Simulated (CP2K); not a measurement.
Two runs for the C K edge of maleic anhydride. Run A: CP2K XAS_TDP, all-electron GAPW, PBEh(45%), aug-cc-pVDZ, TDA, no relativity. Run B differs in one setting.

First lines with a strength over 0.0015. A:

```tsv
atom	energy (eV)	states	strength, one atom
C2 (bonded to C and 2 O), 2 alike	283.02	1	0.0559
	286.93	1	0.0245
	288.67	1	0.0122
	289.74	2	0.0048
	290.01	1	0.0069
C6 (bonded to 2 C and H), 2 alike	280.38	1	0.0435
	285.27	1	0.0148
	285.64	1	0.0119
	286.59	1	0.0114
	286.74	1	0.0032
```

B:

```tsv
atom	energy (eV)	states	strength, one atom
C2 (bonded to C and 2 O), 2 alike	289.57	1	0.0547
	293.48	1	0.0239
	295.22	1	0.0119
	296.29	2	0.0047
	296.56	1	0.0067
C6 (bonded to 2 C and H), 2 alike	286.43	1	0.0426
	291.32	1	0.0145
	291.68	1	0.0117
	292.64	1	0.0111
	292.79	1	0.0031
```

Which was it: GW2X switched on, the functional, the basis, scalar relativity switched on?

GW2X switched on. GW2X shifts an atom's lines together and keeps their spacings. Against PBEh(45%) in aug-cc-pVDZ, the leading lines move by +6.55 eV (C2, to 289.57) and +6.05 eV (C6, to 286.43).

Run times and hardware (CP2K, core-level spectrum, PBEh(45%), all-electron, C4H2O3, 9 atoms, basis aug-cc-pVDZ): 2 runs, 27 to 73 s each, on 4 threads of Arm Neoverse N1, shared host.

[Banner, clock and machine lines of the logs are left out without a mark of their own.]

[Logs are printed without paths, hosts, clocks, repeated set-up lines and the standing remarks that a program may print on its own settings, such as how far it seeks lower states.]

[Hosts, paths, dates, database ids (printed as entryN), source tags and the programs' standing remarks are cut or masked in the printed files.]
